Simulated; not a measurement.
# Residual resistivity of an alloy: Pt(111) with 4 layers of random Pt-Al, 2x2, part 2 of 2

Aim: the residual resistivity of a random alloy, from Pt(111) with 4 layers of random Pt-Al, 2x2 and longer regions.

unnamed code; plane-wave DFT, PBE, PAW files; ballistic transport by layer matching (Landauer), zero bias; PAW set soft_1.

So far. Step 3 (With 8 alloy layers): Over the solved energies the transmission per spin lies between 1.30 and 1.39, out of 6.73 channels of the lead on average (up to 7.06).

### 4. With 12 alloy layers

In 12 layers a share of 0.25 of the sites is given to Al at random. A fresh draw is used; the growth of the resistance with length is what counts.

System of this step: Pt(111) with 12 layers of random Pt-Al, 2x2. The cell holds 72 atoms: 60 Pt and 12 Al. Cell: a = 5.546 Å, b = 5.546 Å, c = 40.757 Å, α = 90.0°, β = 90.0°, γ = 120.0°. It derives from Pt. Regions: lead, 24 atoms (24 Pt); scattering region, 48 atoms (36 Pt and 12 Al). The structure is stacked along c, and the current runs across the ab planes.

Input file input.yaml:

```yaml
crystal:
  lattice:
    - [5.5462627489, 0.0, 0.0]
    - [-2.7731313745, 4.8032044366, 0.0]
    - [0.0, 0.0, 40.7565411427]
  atoms:
    - { symbol: Pt, position: [0.0, 0.0, 0.0277777778] }
    - { symbol: Pt, position: [0.0, 0.5, 0.0277777778] }
    - { symbol: Pt, position: [0.5, 0.0, 0.0277777778] }
    - { symbol: Pt, position: [0.5, 0.5, 0.0277777778] }
    - { symbol: Pt, position: [0.1666666667, 0.3333333333, 0.0833333333] }
    - { symbol: Pt, position: [0.1666666667, 0.8333333333, 0.0833333333] }
    - { symbol: Pt, position: [0.6666666667, 0.3333333333, 0.0833333333] }
    - { symbol: Pt, position: [0.6666666667, 0.8333333333, 0.0833333333] }
    - { symbol: Pt, position: [0.3333333333, 0.1666666667, 0.1388888889] }
    - { symbol: Pt, position: [0.3333333333, 0.6666666667, 0.1388888889] }
    - { symbol: Pt, position: [0.8333333333, 0.1666666667, 0.1388888889] }
    - { symbol: Pt, position: [0.8333333333, 0.6666666667, 0.1388888889] }
    - { symbol: Pt, position: [0.0, 0.0, 0.1944444444] }
    - { symbol: Pt, position: [0.0, 0.5, 0.1944444444] }
    - { symbol: Pt, position: [0.5, 0.0, 0.1944444444] }
    - { symbol: Pt, position: [0.5, 0.5, 0.1944444444] }
    - { symbol: Pt, position: [0.1666666667, 0.3333333333, 0.25] }
    - { symbol: Pt, position: [0.1666666667, 0.8333333333, 0.25] }
    - { symbol: Al, position: [0.6666666667, 0.3333333333, 0.25] }
    - { symbol: Pt, position: [0.6666666667, 0.8333333333, 0.25] }
    - { symbol: Al, position: [0.3333333333, 0.1666666667, 0.3055555556] }
    - { symbol: Al, position: [0.3333333333, 0.6666666667, 0.3055555556] }
    - { symbol: Pt, position: [0.8333333333, 0.1666666667, 0.3055555556] }
    - { symbol: Pt, position: [0.8333333333, 0.6666666667, 0.3055555556] }
    - { symbol: Pt, position: [0.0, 0.0, 0.3611111111] }
    - { symbol: Al, position: [0.0, 0.5, 0.3611111111] }
    - { symbol: Pt, position: [0.5, 0.0, 0.3611111111] }
    - { symbol: Pt, position: [0.5, 0.5, 0.3611111111] }
    - { symbol: Al, position: [0.1666666667, 0.3333333333, 0.4166666667] }
    - { symbol: Pt, position: [0.1666666667, 0.8333333333, 0.4166666667] }
    - { symbol: Al, position: [0.6666666667, 0.3333333333, 0.4166666667] }
    - { symbol: Pt, position: [0.6666666667, 0.8333333333, 0.4166666667] }
    - { symbol: Pt, position: [0.3333333333, 0.1666666667, 0.4722222222] }
    - { symbol: Pt, position: [0.3333333333, 0.6666666667, 0.4722222222] }
    - { symbol: Al, position: [0.8333333333, 0.1666666667, 0.4722222222] }
    - { symbol: Pt, position: [0.8333333333, 0.6666666667, 0.4722222222] }
    - { symbol: Pt, position: [0.0, 0.0, 0.5277777778] }
    - { symbol: Pt, position: [0.0, 0.5, 0.5277777778] }
    - { symbol: Pt, position: [0.5, 0.0, 0.5277777778] }
    - { symbol: Pt, position: [0.5, 0.5, 0.5277777778] }
    - { symbol: Pt, position: [0.1666666667, 0.3333333333, 0.5833333333] }
    - { symbol: Pt, position: [0.1666666667, 0.8333333333, 0.5833333333] }
    - { symbol: Pt, position: [0.6666666667, 0.3333333333, 0.5833333333] }
    - { symbol: Pt, position: [0.6666666667, 0.8333333333, 0.5833333333] }
    - { symbol: Al, position: [0.3333333333, 0.1666666667, 0.6388888889] }
    - { symbol: Pt, position: [0.3333333333, 0.6666666667, 0.6388888889] }
    - { symbol: Al, position: [0.8333333333, 0.1666666667, 0.6388888889] }
    - { symbol: Pt, position: [0.8333333333, 0.6666666667, 0.6388888889] }
    - { symbol: Pt, position: [0.0, 0.0, 0.6944444444] }
    - { symbol: Al, position: [0.0, 0.5, 0.6944444444] }
    - { symbol: Pt, position: [0.5, 0.0, 0.6944444444] }
    - { symbol: Al, position: [0.5, 0.5, 0.6944444444] }
    - { symbol: Pt, position: [0.1666666667, 0.3333333333, 0.75] }
    - { symbol: Pt, position: [0.1666666667, 0.8333333333, 0.75] }
    - { symbol: Pt, position: [0.6666666667, 0.3333333333, 0.75] }
    - { symbol: Al, position: [0.6666666667, 0.8333333333, 0.75] }
    - { symbol: Pt, position: [0.3333333333, 0.1666666667, 0.8055555556] }
    - { symbol: Pt, position: [0.3333333333, 0.6666666667, 0.8055555556] }
    - { symbol: Pt, position: [0.8333333333, 0.1666666667, 0.8055555556] }
    - { symbol: Pt, position: [0.8333333333, 0.6666666667, 0.8055555556] }
    - { symbol: Pt, position: [0.0, 0.0, 0.8611111111] }
    - { symbol: Pt, position: [0.0, 0.5, 0.8611111111] }
    - { symbol: Pt, position: [0.5, 0.0, 0.8611111111] }
    - { symbol: Pt, position: [0.5, 0.5, 0.8611111111] }
    - { symbol: Pt, position: [0.1666666667, 0.3333333333, 0.9166666667] }
    - { symbol: Pt, position: [0.1666666667, 0.8333333333, 0.9166666667] }
    - { symbol: Pt, position: [0.6666666667, 0.3333333333, 0.9166666667] }
    - { symbol: Pt, position: [0.6666666667, 0.8333333333, 0.9166666667] }
    - { symbol: Pt, position: [0.3333333333, 0.1666666667, 0.9722222222] }
    - { symbol: Pt, position: [0.3333333333, 0.6666666667, 0.9722222222] }
    - { symbol: Pt, position: [0.8333333333, 0.1666666667, 0.9722222222] }
    - { symbol: Pt, position: [0.8333333333, 0.6666666667, 0.9722222222] }
kpoints:
  mp_grid: { grid: [5, 5, 1] }
hamiltonian:
  xc: pbe
  pseudopotentials: { kind: paw, paw: { folder: soft_1 } }
scf:
  occupations: { method: fermi_dirac, width: 0.1 }
output:
  transmission:
    leads: [[0, 4]]
    kmesh: [10, 10]
    e_range: [-0.05, 0.05]
    de: 0.05
  write_potential: true
  write_density: true
  volumetric_format: npy
```

Run with:

```sh
dft run input.yaml --threads 4 --pin off --max-ram 15360MiB --backend cpu --events-out ev --progress --plain --runs-dir out
```

Numbers of over 12 decimals in the logs are rounded to 6 here.

Output:

```text
[...]
Crystal: 72 atoms, lattice volume = 1085.747 Å³
Basis set: ecut = 420 eV, 21305 PW (Γ)
Bands: 670, of which v1, the nominal top of the filled ones, is band 558 counted from 1 (557 counted from 0)
Symmetry: 1 space group operations
[...]
k-points: 13 of 25 (time reversal used)
[...]
SCF iter   1: F=—  HF=-757988.749578 eV  |F-HF|=—  |Δ(HF+E_count)|=         —  Δρ=9.66e-2  dr2=6.22e2  ethr=3.10e-3  ⟨swp⟩=5.0  Hψ=27674  notcnv=0  defer=418
[...]
SCF iter  12: F=-757956.550182 eV  HF=-757956.550182 eV  |F-HF|=8.54e-8  |Δ(HF+E_count)|=   1.49e-8  Δρ=5.26e-7  dr2=8.72e-8  ethr=8.96e-12  ⟨swp⟩=8.0  Hψ=26484  notcnv=0
SCF 1 converged in 12 iterations: F = -757956.550182 eV  dr2 = 8.72e-8
[...]
transmission: 381 of 3796 steps passed
transmission: 761 of 3796 steps passed
[...]
transmission: 3796 of 3796 steps passed
SCF converged after 12 iterations
Free energy (F): -757956.550182 eV
[...]
Internal energy: -757953.958760 eV  (E = F + TS)
E sigma→0 (E₀):  -757955.254471 eV
Entropy (-TS):   -2.591422 eV (-35.992 meV/atom)
Fermi energy:    21.043126 eV
[...]
--- Band table (eV; the first three rows and the last of 13) ---
  k-point 0: bands = [... 554 lower, 21.2350, 21.2425, 21.2502, 21.2687, 21.2902, 21.2947, 21.3007, 21.3094, ... 108 higher]
  k-point 1: bands = [... 554 lower, 21.0007, 21.0172, 21.0205, 21.0607, 21.0927, 21.1143, 21.1444, 21.1699, ... 108 higher]
  k-point 2: bands = [... 554 lower, 21.0123, 21.0361, 21.0632, 21.0711, 21.0909, 21.1457, 21.1565, 21.1633, ... 108 higher]
  k-point 12: bands = [... 554 lower, 20.9022, 20.9415, 20.9503, 20.9975, 21.0367, 21.0605, 21.0771, 21.1028, ... 108 higher]
--- Transmission ---
  basis      : 241 plane waves across, 73 finite elements along
  points     : 52, standing for a mesh of 10 x 10
[...]
channels       : 6.890000e0 a spin
[...]
junction   : crystal 0 to crystal 0, 0.70 to 39.19 Å
    transmission   : 1.034453e0 a spin
[...]
```

The job ended after 23 min (4 threads of Arm Neoverse V2, shared host; peak memory 9.6 GiB; 87 min of CPU time).

Numbers from this step:

```yaml
free_energy: -757956.5502 eV
energy_at_zero_smearing: -757955.2545 eV
fermi_energy: 21.04 eV
transmission_per_spin_nearest_the_fermi_level: 1.034
step_of_the_lead_s_potential: 16 meV
```

Per spin. Table of transmission, zone mean by energy, zero at the Fermi level:

| energy (eV) | transmission, zone mean |
| --- | --- |
| -0.0500 | 0.995 |
| 0.0000 | 1.03 |
| 0.0500 | 1.08 |

Over the solved energies the transmission per spin lies between 0.995 and 1.08, out of 6.75 channels of the lead on average (up to 7.14).

### 5. The fit

This step: plane-wave DFT, PBE, PAW files; ballistic transport by layer matching (Landauer), zero bias; residual resistivity from the slope of the area resistance, atoms on the host's lattice; PAW set soft_1.

This step gave:

| Property | Result |
| --- | --- |
| resistivity | 94.18 µΩ cm |
| intercept | 0.2830 fΩ m² |
| scatter about the fit | 0.04754 fΩ m² |

Resistance, by row:

| run | length (Å) | T | channels N | RA (fΩ m²) |
| --- | --- | --- | --- | --- |
| n4 | 9.057 | 2.133 | 6.747 | 1.102 |
| n8 | 18.11 | 1.339 | 6.727 | 2.056 |
| n12 | 27.17 | 1.036 | 6.747 | 2.808 |

The area resistance by length of the alloy:

| length of the alloy (Å) | area resistance (fΩ m²) |
| --- | --- |
| 9.06 | 1.10 |
| 18.11 | 2.06 |
| 27.17 | 2.81 |

The area resistance goes from 1.1 to 2.8 fΩ m² between 9.1 and 27.2 Å, a slope of 94 µΩ cm.

By hand from the end points: (2.808 − 1.102) fΩ m² / (27.17 − 9.06) Å = 94 µΩ cm, since 1 fΩ m² per Å is 1000 µΩ cm.

### 6. Results

```
resistivity from the slope  : 94.2 µΩ cm
area resistance over 9.06 Å : 1.10 fΩ m²
area resistance over 18.1 Å : 2.06 fΩ m²
area resistance over 27.2 Å : 2.81 fΩ m²
```

**Reading.** The slope gives 94 µΩ cm. The points scatter by 0.048 fΩ m² about the line, with one random draw a length in a 2x2 cell, so the slope is a rough value. Read with a model of isotropic scattering on a spherical Fermi surface and the lead's 2.0×10¹⁵ S/m², this slope means a mean free path near 4.1 Å; over these lengths the model's slope is within 3 % of its bulk resistivity, though a free path of a few ångströms strains the picture. The atoms sit on the host's lattice, so scattering by size misfit is left out. Spin-orbit coupling is left out, which matters for Pt. A lead's potential steps by up to 30 meV from period to period, which the log calls too much, so longer leads could move the result.

[Logs are printed without paths, hosts, clocks, repeated set-up lines and the standing remarks that a program may print on its own settings, such as how far it seeks lower states.]

[Hosts, paths, dates, database ids (printed as entryN), source tags and the programs' standing remarks are cut or masked in the printed files.]
